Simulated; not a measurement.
# Decaying states in the gap of Tl2BrF, part 2 of 3

Aim: relax a made-up compound, Tl2BrF, and see how good a tunnel barrier it would be. It is built by putting Br for part of the F in the TlF structure of space group P4/nmm, with the volume rescaled by atomic radii. The parent structure comes from the Materials Project.

PBE DFT, plane waves, PAW files (the session's first sound run).

So far. Step 2 (Cell and atoms at rest): The largest force component on a free atom ends at 0.0023 eV/Å.

The structure was built from a prototype and need not be the compound's stable phase.

### Step 3. The bulk crystal and its band edges

The energy window and the wavevectors of the next steps follow from the band edges, so these are searched first, off the mesh as well.

The input, input.yaml:

```yaml
crystal:
  lattice:
    - [4.1050701291, 0.0, 0.0]
    - [0.0, 4.1050701291, 0.0]
    - [0.0, 0.0, 7.7263526438]
  atoms:
    - { symbol: Tl, position: [0.0, 0.5, 0.7361104919] }
    - { symbol: Tl, position: [0.5, 0.0, 0.1389006855] }
    - { symbol: F, position: [0.5, 0.0, 0.7981718873] }
    - { symbol: Br, position: [0.0, 0.5, 0.3268169354] }
kpoints:
  mp_grid: { grid: [6, 6, 4] }
  band_path: { path: [VBM, CBM], npoints: 30 }
scf:
  occupations: { method: fixed }
hamiltonian:
  xc: pbe
output:
  eigenvalues: true
  write_potential: true
  write_density: true
  volumetric_format: npy
```

Started as:

```console
> dft run input.yaml --threads 2 --pin off --max-ram 4096MiB --backend cpu --events-out ev --progress --plain --runs-dir out
```

Numbers of over 12 decimals in the logs are rounded to 6 here.

The program printed:

```text
[...]
Crystal: 4 atoms, lattice volume = 130.201 Å³
Basis set: ecut = 420 eV, 2497 PW (Γ)
Bands: 24, of which v1, the nominal top of the filled ones, is band 20 counted from 1 (19 counted from 0)
Symmetry: 8 space group operations
[...]
k-points: 30 of 144 (time reversal used)
[...]
SCF iter   1: F=—  HF=-26481.946685 eV  |F-HF|=—  |Δ(HF+E_count)|=         —  Δρ=1.52e-3  dr2=9.50e-3  ethr=1.77e-3  ⟨swp⟩=5.1  Hψ=2579  notcnv=0  defer=58
[...]
SCF iter   7: F=-26481.945764 eV  HF=-26481.945764 eV  |F-HF|=2.05e-8  |Δ(HF+E_count)|=   3.10e-7  Δρ=2.72e-6  dr2=1.60e-8  ethr=2.50e-10  ⟨swp⟩=5.5  Hψ=2530  notcnv=0
SCF 1 converged in 7 iterations: F = -26481.945764 eV  dr2 = 1.60e-8
[...]
NSCF: frozen V_eff on 40 k-points
[...]
SCF converged after 7 iterations
Free energy (F): -26481.945764 eV
[...]
Internal energy: -26481.945764 eV  (E = F + TS)
E sigma→0 (E₀):  -26481.945764 eV
Fermi energy:    3.190221 eV
[...]
--- Band table (eV; the first three rows and the last of 30) ---
  k-point 0: bands = [... 16 lower, 1.3642, 2.1503, 2.1503, 2.5342, 6.6488, 8.9636, 9.7287, 9.7287]
  k-point 1: bands = [... 16 lower, 1.3775, 2.1460, 2.1460, 2.5123, 6.5580, 8.4757, 9.5376, 9.5376]
  k-point 2: bands = [... 16 lower, 1.3971, 2.1416, 2.1416, 2.4812, 6.4756, 8.1239, 9.4079, 9.4079]
  k-point 29: bands = [... 16 lower, 0.9390, 0.9390, 1.7343, 2.2942, 6.6036, 6.6036, 7.7213, 8.2080]
```

Elapsed: 23 s, on 2 threads of Arm Neoverse V1, shared host; peak memory 0.38 GiB; 44 s of CPU time.

In the SCF lines HF is the Harris–Foulkes energy and dr2 the Hartree energy of the density residual, in eV; the loop may stop once dr2 is under the threshold and the program's other checks hold. Hψ counts applications of the Hamiltonian.

Numbers from this step:

```yaml
free_energy: -26481.9458 eV
fermi_energy: 3.190 eV
gap_on_the_k_mesh: 2.258 eV
gap_on_path: 2.242 eV, by band count; negative where bands overlap
direct_gap_on_path: 2.718 eV
edge_places_on_path: 0, 0.6875 1/A along the path
```

Electronic bands along the path, in eV, zero at the Fermi level (highest filled level under fixed occupations); v1 is the highest filled band, c1 the lowest empty one:

```tsv
point	v4	v3	v2	v1	c1	c2	c3	c4
VBM	-1.79	-1.43	-1.19	0.02	4.03	5.09	5.12	5.27
halfway	-1.86	-1.06	-0.85	-0.17	3.16	3.67	5.02	5.91
CBM	-1.79	-0.72	-0.52	-0.46	2.26	3.17	5.72	6.25
```

The searched edges give 2.24 eV, against 2.26 eV on the mesh.

### Step 4. Decaying states in the gap

This step: PBE DFT, plane waves, PAW files; complex bands by layer matching along the plane's normal.

The same crystal is laid in a cell whose first two vectors span the (001) plane (indices of the standard conventional cell, whose axes can be ordered otherwise than in the bulk input). At fixed energy and wavevector in the plane the solver finds all kz, real and complex. A few wavevectors are listed, (0, 0), (0, -0.5) and (0.1875, 0.1901) in units of the plane's reciprocal vectors; the slowest state needn't be among them.

The input, input.yaml:

```yaml
crystal:
  lattice:
    - [4.105070129, 0.0, 0.0]
    - [0.0, 4.105070129, 0.0]
    - [0.0, 0.0, 7.726352644]
  atoms:
    - { symbol: Tl, position: [0.0, 0.5, 0.7361104919] }
    - { symbol: Tl, position: [0.5, 0.0, 0.1389006855] }
    - { symbol: F, position: [0.5, 0.0, 0.7981718873] }
    - { symbol: Br, position: [0.0, 0.5, 0.3268169354] }
kpoints:
  mp_grid: { grid: [6, 6, 4] }
scf:
  occupations: { method: fixed }
hamiltonian:
  xc: pbe
output:
  eigenvalues: true
  transmission:
    leads: [[0, 0]]
    kpoints: [[0.0, 0.0], [0.0, -0.5], [0.1875, 0.1901]]
    e_range: [-1.0, 3.24]
    de: 0.07
```

The program printed:

```text
[...]
Crystal: 4 atoms, lattice volume = 130.201 Å³
Basis set: ecut = 420 eV, 2497 PW (Γ)
Bands: 24, of which v1, the nominal top of the filled ones, is band 20 counted from 1 (19 counted from 0)
Symmetry: 8 space group operations
[...]
k-points: 30 of 144 (time reversal used)
[...]
SCF iter   1: F=—  HF=-26481.946685 eV  |F-HF|=—  |Δ(HF+E_count)|=         —  Δρ=1.52e-3  dr2=9.50e-3  ethr=1.77e-3  ⟨swp⟩=5.1  Hψ=2579  notcnv=0  defer=58
[...]
SCF iter   7: F=-26481.945764 eV  HF=-26481.945764 eV  |F-HF|=2.05e-8  |Δ(HF+E_count)|=   3.10e-7  Δρ=2.73e-6  dr2=1.60e-8  ethr=2.50e-10  ⟨swp⟩=5.5  Hψ=2530  notcnv=0
SCF 1 converged in 7 iterations: F = -26481.945764 eV  dr2 = 1.60e-8
[...]
transmission: 12 of 36 steps passed
transmission: 24 of 36 steps passed
transmission: 36 of 36 steps passed
SCF converged after 7 iterations
Free energy (F): -26481.945764 eV
[...]
Internal energy: -26481.945764 eV  (E = F + TS)
E sigma→0 (E₀):  -26481.945764 eV
Fermi energy:    3.190221 eV
[...]
--- Band table (eV; the first three rows and the last of 30) ---
  k-point 0: bands = [... 16 lower, 1.3642, 2.1503, 2.1503, 2.5342, 6.6488, 8.9636, 9.7287, 9.7287]
  k-point 1: bands = [... 16 lower, 1.3775, 2.1460, 2.1460, 2.5123, 6.5580, 8.4757, 9.5376, 9.5376]
  k-point 2: bands = [... 16 lower, 1.3971, 2.1416, 2.1416, 2.4812, 6.4756, 8.1239, 9.4079, 9.4079]
  k-point 29: bands = [... 16 lower, 0.9390, 0.9390, 1.7343, 2.2942, 6.6036, 6.6036, 7.7213, 8.2080]
--- Transmission ---
  basis      : 145 plane waves across, 12 finite elements along
  points     : 3, as listed
  energies   : 61 from -1.000000 to 3.200000 eV about the Fermi level, 0.070000 eV apart; the leads are filled to 1.128880 eV, and channels, transmission and decay are at 1.100000 eV
  crystal 0  : Tl2F1Br1, at the sites [0, 0], period 7.7264 Å: whole cells are its period
    offset         : up to 0.0000 Å between an atom of the period and one for which it stands
    channels       : 0.000000e0 a spin
    conductance    : none, the energies end too early or step too widely for 300 K: set another output.transmission.e_range or a lower de, or, where they end at an eighth of basis.ecutwfc, a higher one
    slowest decay  : 0.2353 /Å at (0.0000, -0.5000)
```

It took 36 s on 2 threads; peak memory 0.5 GiB; 48 s of CPU time.

This step gave:

```yaml
level_to_which_the_leads_are_filled: 1.129 eV from the Fermi level
decay_constant_at_the_filling_level_zone_centre: 0.4655 Å⁻¹
decay_constant_at_the_filling_level_slowest_listed_point: 0.2353 Å⁻¹
```

K parallel (0, 0); values up to 1.5 1/Å, a degenerate pair printed once or twice; energies at which all values exceed this have no row. Im kz of the slowest decaying states against energy, zero at the highest filled level on the SCF mesh:

```tsv
energy (eV)	decay 1 (Å⁻¹)	decay 2 (Å⁻¹)	decay 3 (Å⁻¹)	decay 4 (Å⁻¹)
-1.0000	0.294	0.397	0.478	1.35
-0.7200	0.0947	0.403	0.703	1.31
-0.5100	0.355	0.806	1.27	-
-0.2300	0.417	0.932	1.19	-
-0.0200	0.439	1.07	-	-
0.2600	0.456	1.08	-	-
0.4700	0.463	1.08	-	-
0.7500	0.467	1.08	-	-
1.0300	0.466	1.02	1.14	-
1.2400	0.463	0.974	1.18	-
1.5200	0.455	0.933	1.21	-
1.7300	0.447	0.909	1.23	-
2.0100	0.432	0.880	1.24	-
2.2200	0.418	0.860	1.25	-
2.5000	0.394	0.833	1.25	1.50
2.7800	0.360	0.806	1.25	1.44
2.9900	0.324	0.786	1.25	1.41
```

K parallel (0, -0.5); values up to 1.5 1/Å, a degenerate pair printed once or twice; energies at which all values exceed this have no row. Table of Im kz of the slowest decaying states by energy, zero at the highest filled level on the SCF mesh:

```tsv
energy (eV)	decay 1 (Å⁻¹)	decay 2 (Å⁻¹)	decay 3 (Å⁻¹)	decay 4 (Å⁻¹)
-1.00	0.275	0.387	0.852	0.967
-0.79	0.236	0.416	0.658	0.832
-0.58	0.158	0.734	0.990	1.13
-0.37	0.180	0.838	1.04	1.14
-0.16	0.0862	0.227	0.884	1.06
-0.02	0.189	0.241	0.903	1.07
0.05	0.217	0.246	0.910	1.07
0.26	0.254	0.274	0.926	1.08
0.47	0.256	0.309	0.935	1.08
0.68	0.253	0.332	0.941	1.08
0.89	0.246	0.347	0.943	1.07
1.10	0.235	0.356	0.943	1.07
1.31	0.221	0.360	0.940	1.06
1.52	0.202	0.358	0.936	1.05
1.73	0.176	0.352	0.931	1.04
1.94	0.141	0.341	0.924	1.03
2.15	0.0848	0.323	0.916	1.02
2.36	0.296	0.907	1.01	1.07
2.57	0.254	0.897	0.993	1.06
2.78	0.181	0.886	0.980	1.02
2.99	0.874	0.965	0.987	1.03
3.20	0.0903	0.861	0.950	0.954
```

K parallel (0.1875, 0.1901); values up to 1.5 1/Å, a degenerate pair printed once or twice; energies at which all values exceed this have no row. The Im kz of the slowest decaying states by energy, zero at the highest filled level on the SCF mesh:

```tsv
energy (eV)	decay 1 (Å⁻¹)	decay 2 (Å⁻¹)	decay 3 (Å⁻¹)	decay 4 (Å⁻¹)
-1.00	0.488	0.616	1.01	1.37
-0.86	0.127	0.480	0.669	1.05
-0.65	0.171	0.474	0.736	1.08
-0.51	0.170	0.469	0.776	1.10
-0.30	0.114	0.460	0.836	1.11
-0.16	0.452	0.879	1.12	1.22
-0.02	0.444	0.933	1.12	1.17
0.19	0.244	0.431	1.05	1.13
0.33	0.318	0.422	1.05	1.13
0.54	0.397	0.409	1.05	1.10
0.68	0.400	0.439	1.05	1.08
0.82	0.392	0.475	1.05	1.05
1.03	0.380	0.523	0.950	1.01
1.17	0.371	0.554	0.909	0.977
1.38	0.358	0.600	0.865	0.926
1.52	0.348	0.634	0.841	0.885
1.66	0.337	0.682	0.819	0.830
1.87	0.320	0.749	0.788	1.10
2.01	0.308	0.743	0.768	1.09
2.22	0.286	0.733	0.739	1.08
2.36	0.270	0.720	0.725	1.08
2.50	0.252	0.701	0.717	1.07
2.71	0.219	0.671	0.703	1.06
2.85	0.192	0.651	0.693	1.05
3.06	0.138	0.619	0.676	1.03
3.20	0.0756	0.596	0.611	0.716
```

At the listed wavevectors the last open channel is at -0.02 eV and the next at +2.29 eV on the grid. At +1.10 eV, the grid energy nearest the filling level (the middle of the gap on the SCF mesh), the slowest state at the listed wavevectors decays with κ = 0.235 Å⁻¹, its amplitude falling by e over 4.2 Å. Through 1 nm of this crystal that state's transmission falls by exp(−2 × 0.235 Å⁻¹ × 10 Å) = 0.0090.

### Step 5. Decay over the two-dimensional zone

The listed points could miss the slowest state, so one energy near mid-gap is solved on a mesh of 12×12.

input.yaml, as its differences from that of step 4:

```diff
@@ -18,6 +18,2 @@
   eigenvalues: true
-  transmission:
-    leads: [[0, 0]]
-    kpoints: [[0.0, 0.0], [0.0, -0.5], [0.1875, 0.1901]]
-    e_range: [-1.0, 3.24]
-    de: 0.07
+  transmission: { leads: [[0, 0]], kmesh: [12, 12], e_range: [1.12, 1.13], de: 0.05 }
```

The program printed:

```text
[...]
Crystal: 4 atoms, lattice volume = 130.201 Å³
Basis set: ecut = 420 eV, 2497 PW (Γ)
Bands: 24, of which v1, the nominal top of the filled ones, is band 20 counted from 1 (19 counted from 0)
Symmetry: 8 space group operations
[...]
k-points: 30 of 144 (time reversal used)
[...]
SCF iter   1: F=—  HF=-26481.946685 eV  |F-HF|=—  |Δ(HF+E_count)|=         —  Δρ=1.52e-3  dr2=9.50e-3  ethr=1.77e-3  ⟨swp⟩=5.1  Hψ=2579  notcnv=0  defer=58
[...]
SCF iter   7: F=-26481.945764 eV  HF=-26481.945764 eV  |F-HF|=2.05e-8  |Δ(HF+E_count)|=   3.10e-7  Δρ=2.73e-6  dr2=1.60e-8  ethr=2.50e-10  ⟨swp⟩=5.5  Hψ=2530  notcnv=0
SCF 1 converged in 7 iterations: F = -26481.945764 eV  dr2 = 1.60e-8
[...]
transmission: 33 of 308 steps passed
transmission: 66 of 308 steps passed
[...]
transmission: 308 of 308 steps passed
SCF converged after 7 iterations
Free energy (F): -26481.945764 eV
[...]
Internal energy: -26481.945764 eV  (E = F + TS)
E sigma→0 (E₀):  -26481.945764 eV
Fermi energy:    3.190221 eV
[...]
--- Band table (eV; the first three rows and the last of 30) ---
  k-point 0: bands = [... 16 lower, 1.3642, 2.1503, 2.1503, 2.5342, 6.6488, 8.9636, 9.7287, 9.7287]
  k-point 1: bands = [... 16 lower, 1.3775, 2.1460, 2.1460, 2.5123, 6.5580, 8.4757, 9.5376, 9.5376]
  k-point 2: bands = [... 16 lower, 1.3971, 2.1416, 2.1416, 2.4812, 6.4756, 8.1239, 9.4079, 9.4079]
  k-point 29: bands = [... 16 lower, 0.9390, 0.9390, 1.7343, 2.2942, 6.6036, 6.6036, 7.7213, 8.2080]
--- Transmission ---
  basis      : 145 plane waves across, 11 finite elements along
  points     : 28, standing for a mesh of 12 x 12
  energies   : 1 from 1.120000 to 1.120000 eV about the Fermi level; the leads are filled to 1.128880 eV, and channels, transmission and decay are at 1.120000 eV
  crystal 0  : Tl2F1Br1, at the sites [0, 0], period 7.7264 Å: whole cells are its period
[...]
channels       : 0.000000e0 a spin
    conductance    : none, crystal 0 has no channel at the energies, or these end too early or step too widely for 300 K: set another output.transmission.e_range or a lower de, or, where they end at an eighth of basis.ecutwfc, a higher one
    slowest decay  : 0.2341 /Å at (0.5000, 0.0000)
```

The job ended after 23 s (2 threads; peak memory 0.52 GiB; 43 s of CPU time).

This step gave:

| Item | Value |
| --- | --- |
| least decay constant on the mesh | 0.2341 Å⁻¹ |

Slowest decay constant (1/Å; 0 where a channel is open) over k1 and k2. At 1.1200 eV from the Fermi level.

Values, 12 rows by 12 columns:
```
0.341 0.333 0.316 0.296 0.276 0.259 0.251 0.259 0.276 0.296 0.316 0.333
0.321 0.316 0.306 0.302 0.301 0.301 0.301 0.301 0.301 0.302 0.306 0.316
0.295 0.296 0.302 0.319 0.346 0.368 0.377 0.368 0.346 0.319 0.302 0.296
0.268 0.276 0.301 0.346 0.404 0.466 0.515 0.466 0.404 0.346 0.301 0.276
0.245 0.259 0.301 0.368 0.466 0.495 0.478 0.495 0.466 0.368 0.301 0.259
0.234 0.251 0.301 0.377 0.515 0.478 0.465 0.478 0.515 0.377 0.301 0.251
0.245 0.259 0.301 0.368 0.466 0.495 0.478 0.495 0.466 0.368 0.301 0.259
0.268 0.276 0.301 0.346 0.404 0.466 0.515 0.466 0.404 0.346 0.301 0.276
0.295 0.296 0.302 0.319 0.346 0.368 0.377 0.368 0.346 0.319 0.302 0.296
0.321 0.316 0.306 0.302 0.301 0.301 0.301 0.301 0.301 0.302 0.306 0.316
0.341 0.333 0.316 0.296 0.276 0.259 0.251 0.259 0.276 0.296 0.316 0.333
0.348 0.341 0.321 0.295 0.268 0.245 0.234 0.245 0.268 0.295 0.321 0.341
```
Columns: k1 (b1) from -0.5 to 0.417; rows upwards: k2 (b2) from -0.5 to 0.417.

The least value on the mesh is 0.234 Å⁻¹ at +1.12 eV. At that energy the listed points give about 0.234 Å⁻¹ by interpolation, so the mesh holds no clearly slower state.

### Step 6. Band edges at another level

This step: PBEsol DFT, plane waves, PAW files.

The edges again with PBEsol, at the same atoms.

The input, input.yaml:

```yaml
crystal:
  lattice:
    - [4.1050701291, 0.0, 0.0]
    - [0.0, 4.1050701291, 0.0]
    - [0.0, 0.0, 7.7263526438]
  atoms:
    - { symbol: Tl, position: [0.0, 0.5, 0.7361104919] }
    - { symbol: Tl, position: [0.5, 0.0, 0.1389006855] }
    - { symbol: F, position: [0.5, 0.0, 0.7981718873] }
    - { symbol: Br, position: [0.0, 0.5, 0.3268169354] }
kpoints:
  mp_grid: { grid: [6, 6, 4] }
  band_path: { path: [VBM, CBM], npoints: 30 }
scf:
  occupations: { method: fixed }
hamiltonian:
  xc: pbesol
output:
  eigenvalues: true
```

The program printed:

```text
[...]
Crystal: 4 atoms, lattice volume = 130.201 Å³
Basis set: ecut = 420 eV, 2497 PW (Γ)
Bands: 24, of which v1, the nominal top of the filled ones, is band 20 counted from 1 (19 counted from 0)
Symmetry: 8 space group operations
[...]
k-points: 30 of 144 (time reversal used)
[...]
SCF iter   1: F=—  HF=-26129.888981 eV  |F-HF|=—  |Δ(HF+E_count)|=         —  Δρ=8.17e-3  dr2=7.49e-2  ethr=1.77e-3  ⟨swp⟩=5.1  Hψ=2561  notcnv=0  defer=58
[...]
SCF iter   7: F=-26129.874192 eV  HF=-26129.874192 eV  |F-HF|=3.28e-8  |Δ(HF+E_count)|=   6.19e-7  Δρ=4.54e-6  dr2=4.61e-8  ethr=2.50e-10  ⟨swp⟩=5.4  Hψ=2643  notcnv=0
SCF 1 converged in 7 iterations: F = -26129.874192 eV  dr2 = 4.61e-8
[...]
SCF converged after 7 iterations
Free energy (F): -26129.874192 eV
[...]
Internal energy: -26129.874192 eV  (E = F + TS)
E sigma→0 (E₀):  -26129.874192 eV
Fermi energy:    3.060246 eV
[...]
--- Band table (eV; the first three rows and the last of 30) ---
  k-point 0: bands = [... 16 lower, 1.2214, 2.0179, 2.0179, 2.3867, 6.4397, 8.7775, 9.5472, 9.5472]
  k-point 1: bands = [... 16 lower, 1.2315, 2.0134, 2.0134, 2.3687, 6.3461, 8.2781, 9.3548, 9.3548]
  k-point 2: bands = [... 16 lower, 1.2473, 2.0089, 2.0089, 2.3417, 6.2609, 7.9215, 9.2243, 9.2243]
  k-point 29: bands = [... 16 lower, 0.7822, 0.7822, 1.5901, 2.1602, 6.3967, 6.3967, 7.5203, 8.0088]
```

The job ended after 23 s (2 threads; peak memory 0.38 GiB; 45 s of CPU time).

This step gave:

```yaml
free_energy: -26129.8742 eV
fermi_energy: 3.060 eV
gap_on_the_k_mesh: 2.167 eV
gap_on_path: 2.152 eV, by band count; negative where bands overlap
direct_gap_on_path: 2.644 eV
```

The electronic bands at the labelled points (eV, zero at the Fermi level (highest filled level under fixed occupations); v1 is the highest filled band, c1 the lowest empty one):

```tsv
point	v4	v3	v2	v1	c1	c2	c3	c4
VBM	-1.80	-1.45	-1.20	0.02	3.96	5.02	5.05	5.20
halfway	-1.87	-1.07	-0.86	-0.17	3.08	3.59	4.95	5.85
CBM	-1.80	-0.72	-0.53	-0.48	2.17	3.09	5.65	6.20
```

The searched edges give 2.15 eV, against 2.17 eV on the mesh.

[end of part 2 of 3]

[Logs are printed without paths, hosts, clocks, repeated set-up lines and the standing remarks that a program may print on its own settings, such as how far it seeks lower states.]

[Hosts, paths, dates, database ids (printed as entryN), source tags and the programs' standing remarks are cut or masked in the printed files.]
